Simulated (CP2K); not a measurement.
Consider imidazole at its PBE geometry (Å).

```xyz
9

C    -0.8131   -0.9363    0.0783
C    -0.8997    0.4099   -0.2036
N     0.3986    0.8790   -0.1232
C     1.1996   -0.1889    0.1978
N     0.4961   -1.3028    0.3291
H    -1.6183   -1.6625    0.1182
H    -1.7337    1.0587   -0.4416
H     0.6969    1.8360   -0.2765
H     2.2735   -0.0931    0.3216
```

Method: CP2K XAS_TDP, all-electron GAPW, PBEh(45%), aug-cc-pVDZ, TDA, GW2X-corrected core level, no relativity.

Q: Predict the bright core excitations at the N K edge.

Leading lines: N3 403.17 eV and N5 400.69 eV. The leading line of an atom is its first one with 35 % of the strongest within 2.5 eV of its lowest line over the strength cut. Core ionisation energies at this level: N3 407.13 and N5 405.03 eV.

The first six lines of each atom with a strength over 0.0015:

| atom | energy (eV) | states | strength, one atom | above the computed threshold |
| --- | --- | --- | --- | --- |
| N3 (bonded to 2 C and H) | 403.17 | 1 | 0.0350 |  |
|  | 404.10 | 1 | 0.0154 |  |
|  | 406.80 | 2 | 0.0049 |  |
|  | 407.31 | 1 | 0.0040 | yes |
|  | 407.65 | 1 | 0.0035 | yes |
|  | 407.98 | 1 | 0.0215 | yes |
| N5 (bonded to 2 C) | 400.69 | 1 | 0.0509 |  |
|  | 403.43 | 1 | 0.0023 |  |
|  | 404.15 | 1 | 0.0026 |  |
|  | 406.11 | 2 | 0.0115 | yes |
|  | 406.37 | 2 | 0.0025 | yes |
|  | 406.59 | 1 | 0.0020 | yes |

Lines are vertical, at one geometry, with no vibrational structure. GW2X ionisation energies and lines can be off by 1 to 2 eV either way, and a good line position may hide errors that cancel. These values hold no scalar relativity, about 0.2 eV for N 1s. Rydberg lines, and the discretised continuum above threshold, depend on the basis and the box.

Cost of the run (CP2K, core-level spectrum, PBEh(45%), all-electron, C3H4N2, 9 atoms, basis aug-cc-pVDZ): 22 s of wall time on 2 threads of Arm Neoverse V1, shared host.

[Banner, clock and machine lines of the logs are left out without a mark of their own.]

[Logs are printed without paths, hosts, clocks, repeated set-up lines and the standing remarks that a program may print on its own settings, such as how far it seeks lower states.]

[Hosts, paths, dates, database ids (printed as entryN), source tags and the programs' standing remarks are cut or masked in the printed files.]
